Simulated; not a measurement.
## What other settings do to the phonons of LiBr (model cell, started as zinc blende)

Aim: a phonon run on LiBr (model cell, started as zinc blende) at the usual settings, then tests of other inputs against it.

Calculated with an electronic-structure code; DFT PBEsol, scalar-relativistic, plane waves, PAW.

The structure was built from a prototype and need not be the compound's stable phase.

## 1. The structure

Symmetry: F-43m, No. 216, cubic system. Conventional cell: a = 5.807 Å, b = 5.807 Å, c = 5.807 Å, α = 90.00°, β = 90.00°, γ = 90.00°. Li has 4 Br at 2.51 Å nearest. Br has 4 Li at 2.51 Å nearest. Farther neighbours and most contacts between anions are not listed.

## 2. Zone-centre response

The cell comes from relaxations at this level that are not shown. The zone centre comes first: it holds the modes that light can see, as far as symmetry allows. The response to a homogeneous field gives the Born charges and the dielectric tensor, and its change with displacement the Raman tensors.

input.yaml reads:

```yaml
crystal:
  lattice:
    - [0.0, 2.9034750099, 2.9034750099]
    - [2.9034750099, 0.0, 2.9034750099]
    - [2.9034750099, 2.9034750099, 0.0]
  atoms:
    - { symbol: Li, position: [0.0, 0.0, 0.0] }
    - { symbol: Br, position: [0.25, 0.25, 0.25] }
kpoints:
  mp_grid: { grid: [8, 8, 8] }
hamiltonian:
  xc: pbesol
scf:
  occupations: { method: fixed }
output:
  eigenvalues: true
phonons:
  method: dfpt
  dielectric: true
  rigid_motions: translations
  raman: true
```

Started as:

```sh
> dft run input.yaml --threads 4 --pin off --max-ram 7168MiB --backend cpu --events-out ev --progress --plain --runs-dir out
```

Numbers of over 12 decimals in the logs are rounded to 6 here.

What it wrote:

```text
Engine: dft, aarch64-unknown-linux-gnu
Pseudopotentials: kind: paw
Pseudopotential: Li, paw, valence charge 3, recommended cutoff 420 eV (normal), Li.paw
Pseudopotential: Br, paw, valence charge 7, recommended cutoff 420 eV (normal), Br.paw
Functional definition: PBEsol
  exchange = pbesol_x
  correlation = pbesol_c
Crystal: 2 atoms, lattice volume = 48.954 Å³
Basis set: ecut = 420 eV, 941 PW (Γ), exchange–correlation on 60×60×60 points (8 copies of the dense FFT grid, shifted against one another)
Bands: 9, of which v1, the nominal top of the filled ones, is band 5 counted from 1 (4 counted from 0)
Symmetry: 24 space group operations
k-points: 95 of 512 (irreducible under 4 space group operations, time reversal used)
Non-local potential: Li, projectors of the file, l = 0: 3, l = 1: 2, l = 2: 1
Non-local potential: Br, projectors of the file, l = 0: 2, l = 1: 2, l = 2: 2
PAW form: soft (Blöchl's): semilocal exchange-correlation on the pseudo side does not see the compensation charge
PAW frozen core: Br, regenerated for the run's functional, and the local potential with it (the file was generated under x = pbe(κ = 0.804, μ = 0.219515), c = pbe(β = 0.066725))
PAW one-centre angular grid: Li, 110 points (default); XC on 64 Gauss nodes
PAW one-centre angular grid: Br, 110 points (default); XC on 64 Gauss nodes
Initial density: superposition of atomic densities (neutral atoms: chi_scale 0, normalization atom), corrected by the library's trained network
Initial wavefunctions: pseudopotential atomic-orbital guess
Functional: x = pbesol(κ = 0.804, μ = 0.123457), c = pbesol(β = 0.046)
SCF iter   1: F=—  HF=-2942.552809 eV  |F-HF|=—  |Δ(HF+E_count)|=         —  Δρ=1.60e-3  dr2=1.30e-3  ethr=1.77e-3  ⟨swp⟩=5.1  Hψ=5359  notcnv=0  defer=172
preconditioner: auto → none  [insulator: Δε(μ)=4.858 eV  Ē_g=12.784 eV  n_scr=8 (ndim 8)  ℏωp=15.0 eV  f_vac=0.025  ε∞_Penn≈2.4]
SCF iter   2: F=—  HF=-2942.552308 eV  |F-HF|=—  |Δ(HF+E_count)|=   5.02e-4  Δρ=6.84e-4  dr2=1.50e-4  ethr=1.30e-5  ⟨swp⟩=2.7  Hψ=2354  notcnv=0  defer=182
SCF iter   3: F=—  HF=-2942.552271 eV  |F-HF|=—  |Δ(HF+E_count)|=   3.64e-5  Δρ=1.20e-4  dr2=1.12e-5  ethr=1.50e-6  ⟨swp⟩=2.0  Hψ=1528  notcnv=0  defer=182
SCF iter   4: F=—  HF=-2942.552272 eV  |F-HF|=—  |Δ(HF+E_count)|=   1.11e-6  Δρ=3.71e-5  dr2=4.42e-7  ethr=1.12e-7  ⟨swp⟩=2.1  Hψ=1168  notcnv=0  defer=149
SCF iter   5: F=—  HF=-2942.552273 eV  |F-HF|=—  |Δ(HF+E_count)|=   3.04e-7  Δρ=3.07e-6  dr2=2.34e-9  ethr=4.42e-9  ⟨swp⟩=2.6  Hψ=1342  notcnv=0  defer=14
SCF iter   6: F=—  HF=-2942.552273 eV  |F-HF|=—  |Δ(HF+E_count)|=   2.15e-9  Δρ=9.22e-7  dr2=1.89e-10  ethr=1.00e-12  ⟨swp⟩=9.2  Hψ=5391  notcnv=0
SCF iter   7: F=-2942.552273 eV  HF=-2942.552273 eV  |F-HF|=1.82e-12  |Δ(HF+E_count)|=  5.38e-10  Δρ=1.09e-7  dr2=2.56e-12  ethr=1.00e-12  ⟨swp⟩=6.9  Hψ=3578  notcnv=0
SCF 1 converged in 7 iterations: F = -2942.552273 eV  dr2 = 2.56e-12
  greatest PAW one-centre occupation: 1.000 electrons in one spin orbital (limit 2), on the Li atom at site 0 (counted from 0), in its partial waves of l = 0
DFPT response loops at Γ: preconditioner auto → none (the input reference at scf.mixing.eps_inf says where Resta's filter doesn't serve); β = 0.50; Broyden in place of MSR1
── the response to a field inside a basis, on 8×8×8 k-points: an SCF that follows is theirs, and a resumed run solves both again ──
Bands: 6, of which v1, the nominal top of the filled ones, is band 5 counted from 1 (4 counted from 0)
k-points: 60 of 512 (irreducible under 6 space group operations, time reversal used)
Initial density: handed on by an earlier stage of this run
Initial wavefunctions: pseudopotential atomic-orbital guess (no wavefunctions were taken with the density)
Eigensolver: Dense (60 Hₖ)
SCF iter   1: F=—  HF=-2942.551879 eV  |F-HF|=—  |Δ(HF+E_count)|=         —  Δρ=4.39e-5  dr2=1.54e-7  ethr=1.00e-1
preconditioner: auto → none  [insulator: Δε(μ)=4.997 eV  Ē_g=10.665 eV  n_scr=8 (ndim 8)  ℏωp=15.0 eV  f_vac=0.020  ε∞_Penn≈3.0]
SCF iter   2: F=—  HF=-2942.551881 eV  |F-HF|=—  |Δ(HF+E_count)|=   1.42e-6  Δρ=2.21e-5  dr2=3.93e-8  ethr=1.54e-9
SCF iter   3: F=—  HF=-2942.551881 eV  |F-HF|=—  |Δ(HF+E_count)|=   4.88e-7  Δρ=6.06e-7  dr2=2.33e-10  ethr=3.93e-10
SCF iter   4: F=-2942.551881 eV  HF=-2942.551881 eV  |F-HF|=8.19e-12  |Δ(HF+E_count)|=  2.09e-11  Δρ=1.82e-7  dr2=6.47e-12  ethr=2.33e-12
SCF 1 converged in 4 iterations: F = -2942.551881 eV  dr2 = 6.47e-12
DFPT response loops at Γ: mixed as the last ones told, above
DFPT response loops at Γ: mixed as the last ones told, above
DFPT response loops at Γ: mixed as the last ones told, above
SCF converged after 7 iterations
Free energy (F): -2942.552273 eV
Harris-Foulkes:  -2942.552273 eV  (|F-HF|=1.82e-12)
Internal energy: -2942.552273 eV  (E = F + TS)
E sigma→0 (E₀):  -2942.552273 eV
Fermi energy:    0.262635 eV
--- Per-component energies (eV) ---
  E_band       = -114.534682
  E_kinetic    = 155.954683
  E_local      = -372.684313  (includes V_loc(G=0)·N_el)
  E_nonlocal   = 37.568055
  E_hartree    = 103.179261
  E_xc         = -272.783393
  E_vxc        = -118.387004  (∫ρ·V_xc dr)
  E_paw        = -2222.411789  (= ΣΔE_a)
  E_vpaw       = -23.344651  (= ΣTr[D̂ρ^β])
  E_aug_tail   = 0.000026  (compensation charges beyond the density's cutoff)
  E_ewald      = -371.467074
  E_core_change = 0.092270  (= ΣΔE_core)
  E_smearing   = -0.000000  (= −TS)
  E_closure    = 0.000000  (closes the sum)
  Σ components = -2942.552273   (vs F -2942.552273, Δ=0.00e0)
--- Band table (eV; the first three rows and the last of 95) ---
  k-point 0: bands = ["-42.7155", "-12.6437", "0.2626", "0.2626", "0.2626", "5.1183", "9.0183", "9.0183", "9.0183"]
  k-point 1: bands = ["-42.7154", "-12.6073", "-0.1704", "0.2109", "0.2109", "5.5775", "9.1404", "9.1884", "9.1884"]
  k-point 2: bands = ["-42.7152", "-12.5169", "-1.0045", "0.0926", "0.0926", "6.4310", "9.4016", "9.4016", "9.4593"]
  k-point 94: bands = ["-42.7145", "-12.2963", "-1.2573", "-1.0377", "-0.8164", "7.4070", "9.5070", "9.7905", "10.6844"]
--- Phonons (Γ-DFPT): 2 representative perturbations + reference, on 95 of 512 k-points (Σ response iterations 6) ---
  k mesh reduced under 4 symmetry operations, with k and −k counted as one. Each operation leaves every solved perturbation unchanged. A smaller set is not considered because the run solves the response to a homogeneous field
  ASR residual: 1.140e-4 → 0.000e0 eV/Å²; symmetrization residual: 6.241e-7 eV/Å²
  ASR residual per site (eV/Å²): 9.05e-6 1.14e-4
  Γ frequencies (cm⁻¹): 0.00 0.00 0.00 291.40 291.40 291.40
  ε∞ (high-frequency dielectric tensor):
        2.840512     0.000000    -0.000000
       -0.000000     2.840512    -0.000000
        0.000000    -0.000000     2.840512
  ε⁰ (static dielectric tensor: ions relaxed, cell fixed):
        4.758927     0.000000     0.000000
        0.000000     4.758927    -0.000000
        0.000000    -0.000000     4.758927
  ε⁰ − ε∞ (ionic part):
        1.918414     0.000000     0.000000
        0.000000     1.918414    -0.000000
        0.000000    -0.000000     1.918414
  softest optical mode at Γ: 291.40 cm⁻¹; the repairs (sum rule, projections) moved no ω² at Γ by more than (0.73 cm⁻¹)²
  Born effective charges Z* (e; rows j = field, columns β = displacement):
    site 0:
         1.01728   -0.00000    0.00000
         0.00000    1.01728   -0.00000
         0.00000   -0.00000    1.01728
    site 1:
        -1.01728    0.00000   -0.00000
        -0.00000   -1.01728    0.00000
        -0.00000    0.00000   -1.01728
  Z* charge neutrality: 9.771e-6 e pre-enforcement
  k-mesh period / interband length: 32.8 Å / 1.46 Å = 22.51 at k = (0.0000, 0.0000, 0.0000), direct gap 4.856 eV — 14 or more, which is no proof of convergence
  Raman tensors (in the event stream and the table raman_tensors.tsv): an entry may err by 3.8e-4 Å², one of the second-order susceptibility by 4.1e-4 pm/V (basis, points and sum rule); their sum over the sites missed zero by 1.235e-5 Å² ahead of its enforcement
  optical modes at Γ without the LO–TO term, one row a degenerate level:
      ω (cm⁻¹)  modes    IR ((D/Å)²/amu)  static Raman (Å⁴/amu)  depolarisation
        291.40      3            11.2170                 3.5871           0.750
  optical modes at Γ + LO–TO along q̂ = [1.0000, 0.0000, 0.0000]:
      ω (cm⁻¹)  modes    IR ((D/Å)²/amu)  static Raman (Å⁴/amu)  depolarisation
        291.40      2             7.4780                 2.3914           0.750
        377.18      1             3.7390                 0.9460           0.750
  optical modes at Γ + LO–TO along q̂ = [0.0000, 1.0000, 0.0000]:
      ω (cm⁻¹)  modes    IR ((D/Å)²/amu)  static Raman (Å⁴/amu)  depolarisation
        291.40      2             7.4780                 2.3914           0.750
        377.18      1             3.7390                 0.9460           0.750
  optical modes at Γ + LO–TO along q̂ = [0.0000, 0.0000, 1.0000]:
      ω (cm⁻¹)  modes    IR ((D/Å)²/amu)  static Raman (Å⁴/amu)  depolarisation
        291.40      2             7.4780                 2.3914           0.750
        377.18      1             3.7390                 0.9460           0.750
```

The job ended after 26 s (4 threads of Arm Neoverse V2, shared host; peak memory 0.35 GiB; 95 s of CPU time).

Numbers from this step:

```yaml
gap_on_the_k_mesh: 4.856 eV
volume_per_atom: 24.48 Å³
sum_rule_residual_before_enforcement: 1.14e-4 eV/Å²
miss_of_the_charge_sum_rule: 9.77e-6 e
point_group: -43m
highest_optical_mode_at_the_zone_centre_no_lo_to_term: 291.4 cm⁻¹
lowest_optical_zone_centre_mode: 291.4 cm⁻¹
mean_high_frequency_dielectric_constant: 2.841
largest_born_charge_third_of_the_trace: 1.017 e
mean_static_dielectric_constant: 4.759
top_of_the_zone_centre_spectrum_with_the_field: 377.2 cm⁻¹
```

Without the LO-TO term. Patterns of degenerate modes are one choice out of their space. Modes at Γ, with each element's share of the kinetic energy:

| mode | frequency (cm⁻¹) | symmetry | Li % | Br % |
| --- | --- | --- | --- | --- |
| 1 | 0.0 | acoustic | 8 | 92 |
| 2 | 0.0 | acoustic | 8 | 92 |
| 3 | 0.0 | acoustic | 8 | 92 |
| 4 | 291.4 | T2 | 92 | 8 |
| 5 | 291.4 | T2 | 92 | 8 |
| 6 | 291.4 | T2 | 92 | 8 |

Displacements in mode 5 (291.4 cm⁻¹), the largest set to 1:
```
Li1  0.00  1.00 -0.01
Br2  0.00 -0.09  0.00
```

Before it was imposed, the acoustic sum rule was missed by 1.1e-4 eV/Å² and the charge sum rule by 9.8e-6 e. Small misses are needed for a sound result but don't prove that mesh and cutoff are converged. The lowest optical mode is real, 291 cm⁻¹.

## 3. Response at finite wavevector

Stability and thermal properties need the whole zone. Linear response on a 4×4×4 q mesh gives force constants as far as a supercell of that size would, and the tensors from the zone-centre run are typed in so that the long-range dipole term is interpolated apart.

input.yaml, the sections that differ from step 2:

```yaml
phonons:
  method: dfpt
  qmesh: [4, 4, 4]
  temperatures: { t_max: 1000, t_step: 50 }
  qpath:
    path:
      - [[0.0, 0.0, 0.0], [-0.5, -0.5, 0.0], [-0.375, -0.375, 0.25]]
      - [[-0.375, 0.0, 0.375], [0.0, 0.0, 0.0], [0.0, 0.0, 0.5], [-0.5, -0.25, 0.25], [-0.5, -0.5, 0.0]]
    npoints: 10
  non_analytic_term:
    high_frequency_dielectric_tensor: [[2.8405, 0.0, 0.0], [0.0, 2.8405, 0.0], [0.0, 0.0, 2.8405]]
    born_effective_charges:
      - { species: Li, tensor: [[1.0173, 0.0, 0.0], [0.0, 1.0173, 0.0], [0.0, 0.0, 1.0173]] }
      - { species: Br, tensor: [[-1.0173, 0.0, 0.0], [0.0, -1.0173, 0.0], [0.0, 0.0, -1.0173]] }
    source: "zone-centre run at this cell"
# crystal, kpoints, hamiltonian, scf, output: as in step 2
```

What it wrote:

```text
Warning: phonons: the dynamical matrix that this run interpolates holds no multipole term above the dipole-dipole one, and a site of this crystal is no centre of inversion, so its interpolated transverse optical and acoustic branches and sound speeds can stay off near Gamma, and the density of states and the thermodynamics with them. What a run solves at a wave vector of phonons.qpoints, Gamma apart, where the deck admits one, is free of this, and under fd what a larger phonons.supercell samples
[...]
Crystal: 2 atoms, lattice volume = 48.954 Å³
Basis set: ecut = 420 eV, 941 PW (Γ), exchange–correlation on 60×60×60 points (8 copies of the dense FFT grid, shifted against one another)
Bands: 9, of which v1, the nominal top of the filled ones, is band 5 counted from 1 (4 counted from 0)
Symmetry: 24 space group operations
k-points: 29 of 512 (time reversal used)
[...]
SCF iter   1: F=—  HF=-2942.552809 eV  |F-HF|=—  |Δ(HF+E_count)|=         —  Δρ=1.60e-3  dr2=1.30e-3  ethr=1.77e-3  ⟨swp⟩=5.2  Hψ=1630  notcnv=0  defer=48
[...]
SCF iter   7: F=-2942.552273 eV  HF=-2942.552273 eV  |F-HF|=4.55e-13  |Δ(HF+E_count)|=  5.49e-10  Δρ=1.10e-7  dr2=2.65e-12  ethr=1.00e-12  ⟨swp⟩=7.1  Hψ=1739  notcnv=0
SCF 1 converged in 7 iterations: F = -2942.552273 eV  dr2 = 2.65e-12
[...]
NSCF: frozen V_eff on 29 k-points
[...]
DFPT response loops at q = (0, 0, 0) (fractional): preconditioner auto → none (the input reference at scf.mixing.eps_inf says where Resta's filter doesn't serve); β = 0.50; Broyden in place of MSR1
[...]
SCF converged after 7 iterations
Free energy (F): -2942.552273 eV
[...]
Internal energy: -2942.552273 eV  (E = F + TS)
E sigma→0 (E₀):  -2942.552273 eV
Fermi energy:    0.262635 eV
[...]
--- Band table (eV; the first three rows and the last of 29) ---
[...]
--- Phonons (Γ-DFPT): 2 representative perturbations + reference (Σ response iterations 6) ---
  ASR residual: 1.184e-4 → 0.000e0 eV/Å²; symmetrization residual: 5.846e-7 eV/Å²
  ASR residual per site (eV/Å²): 8.85e-6 1.18e-4
  Γ frequencies (cm⁻¹): 0.00 0.00 0.00 291.40 291.40 291.40
--- Phonons (arbitrary-q DFPT): 8 irreducible q on the 4×4×4 mesh ---
  q = [0.0000, 0.0000, 0.0000] (star 1, of the zone-centre solve; hermiticity 5.86e-7, symmetrization 5.62e-13): -0.00 0.00 0.00 291.40 291.40 291.40
  q = [0.0000, 0.0000, 0.2500] (star 8, 2 solved perturbations on 288 of 512 k-point pairs; hermiticity 2.75e-7, symmetrization 3.46e-13): 29.12 29.12 77.59 290.32 290.32 366.01
[...]
q = [0.0000, 0.2500, 0.2500] (star 6, 4 solved perturbations in 528 linear systems a pass and spin channel, the states on 164 of 512 k-point pairs; hermiticity 2.26e-7, symmetrization 8.67e-14): 44.39 44.39 77.33 288.00 288.00 372.72
[...]
sum rule: each row above includes the acoustic sum rule's correction from the zone centre's row sums; it moved no ω² by more than (0.63 cm⁻¹)²
  mesh force constants: q→R imaginary residual 1.70e-18; ASR residual 1.184e-4 → 0.000e0 eV/Å²; symmetrization residual 1.776e-15 eV/Å²
  interpolated dispersion: 63 rows × 6 modes
  density of states and harmonic sums: on the 20×20×20 q-mesh, interpolated from the force constants of a 4×4×4 supercell (with the dipole–dipole term of supplied tensors)
  largest difference from the sums on the solved wave vectors: F 1.30e-2 eV, S 1.70e-5 and C_V 3.99e-6 eV/K
  zero-point energy: 0.070662 eV/cell   skipped modes (ω ≤ 0): 3   left out of the sums: 6.25e-5 of the cell's modes: C_V's classical limit lies that fraction below 3 k_B per atom; for a crystal, a wire or a layer, F and S can be off by more, and a phonons.interpolated_qmesh denser along its periods is the remedy for the sampling
```

It took 38 s on 4 threads; peak memory 0.47 GiB.

Numbers from this step:

| Quantity | Value |
| --- | --- |
| sum-rule residual before enforcement | 1.18e-4 eV/Å² |
| lowest frequency on the path | 0 cm⁻¹ |
| highest frequency on the path or at a solved wavevector | 377.2 cm⁻¹ |
| mean frequency | 190 cm⁻¹ |
| Debye temperature (second moment) | 422 K |
| logarithmic mean frequency | 140.1 cm⁻¹ |
| lowest mode on the q mesh (acoustic modes at Γ apart) | 29.12 cm⁻¹ |
| zero-point energy per atom | 35.33 meV |
| heat capacity at 300 K | 22.72 J/(mol atoms K) |
| vibrational entropy at 300 K | 36.04 J/(mol atoms K) |
| edges of the widest gap between branches, on path and mesh | 112.1, 285 cm⁻¹ |

Frequencies (cm⁻¹) solved at each irreducible wavevector; negative means imaginary. Frequencies by wavevector, by row:

| q in reciprocal lattice units | star | mode 1 | mode 2 | mode 3 | mode 4 | mode 5 | mode 6 |
| --- | --- | --- | --- | --- | --- | --- | --- |
| 0 0 0 | 1 | 0 | 0 | 0 | 291.4 | 291.4 | 291.4 |
| 0 0 0.25 | 8 | 29.1 | 29.1 | 77.6 | 290.3 | 290.3 | 366 |
| 0 0 -0.5 | 4 | 39.8 | 39.8 | 112.1 | 289.9 | 289.9 | 353.4 |
| 0 0.25 0.25 | 6 | 44.4 | 44.4 | 77.3 | 288 | 288 | 372.7 |
| 0 0.25 -0.5 | 24 | 52.4 | 70.2 | 104 | 287.2 | 293.4 | 350.7 |
| 0 0.25 -0.25 | 12 | 42.3 | 71.2 | 95.9 | 289.1 | 295.9 | 346.9 |
| 0 -0.5 -0.5 | 3 | 60.7 | 60.7 | 111.7 | 285 | 285 | 369.1 |
| 0.25 -0.5 -0.25 | 6 | 73.6 | 74.8 | 103.8 | 285.1 | 301.6 | 338.3 |

Symmetry leaves 8 wavevectors to solve. The lowest mode among them, the acoustic zeros apart, lies at q = (0, 0, 0.25) and is real, 29.1 cm⁻¹.

(Continued in part 2 of 2.)

[Logs are printed without paths, hosts, clocks, repeated set-up lines and the standing remarks that a program may print on its own settings, such as how far it seeks lower states.]

[Hosts, paths, dates, database ids (printed as entryN), source tags and the programs' standing remarks are cut or masked in the printed files.]
